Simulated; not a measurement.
GaN (honeycomb multilayer), computed twice by G0W0.

The cell holds 4 atoms: 2 Ga and 2 N. Its edges and angles: a = 3.267 Å, b = 3.267 Å, c = 28.100 Å, α = 90.0°, β = 90.0°, γ = 120.0°. Regions: layer 1 (GaN-hc), 2 atoms (1 Ga and 1 N); layer 2 (GaN-hc), 2 atoms (1 Ga and 1 N). Vacuum lies along c.

```xyz
4
Lattice="3.2667 0.0000 0.0000 -1.6333 2.8290 0.0000 0.0000 0.0000 28.1000" Properties=species:S:1:pos:R:3
Ga    0.0000    1.8860   12.8967
N     1.6333    0.9430   12.8254
Ga    1.6333    0.9430   15.2033
N     0.0000    1.8860   15.2746
```

The structure was relaxed with PBE-D3(BJ). The runs that relaxed it are not among those shown.

The first (start PBE, 6×6×1 mesh, 309 empty bands, screening to 65 eV, PAW set soft_1 files; 4 threads of Arm Neoverse V2, shared host) gave, on its mesh: starting gap 2.10 eV, G0W0 gap 3.71 eV, mean of 1 + 4πα/V (set by the cell height) 1.79, 41 s.

The second gave: starting gap 2.10 eV, G0W0 gap 3.60 eV, mean of 1 + 4πα/V (set by the cell height) 1.80, 12 s.

What was changed in the input? Choose among start, files, mesh, bands and cutoff, frequency model or another key.

Changed: empty bands from 309 to 127 and screening cutoff (eV) from 65.0 to 36. The starting gap stayed, which rules out the functional and points to the GW step. Other changes could give like numbers; this is the one that was made.

Limits: not at the basis limit; coarse mesh for a sheet; no spin-orbit coupling.

[Paths, hosts, dates, memory and timing lines, banners, echoed tables and standing remarks are left out of the program output.]

[Logs are printed without paths, hosts, clocks, repeated set-up lines and the standing remarks that a program may print on its own settings, such as how far it seeks lower states.]

[Runs of the session that timed out or met a known fault of the program may be left out.]

[Cells called generated may have been cut or substituted from an entry of the Crystallography Open Database or the Materials Project.]

[Hosts, paths, dates, database ids (printed as entryN), source tags and the programs' standing remarks are cut or masked in the printed files.]
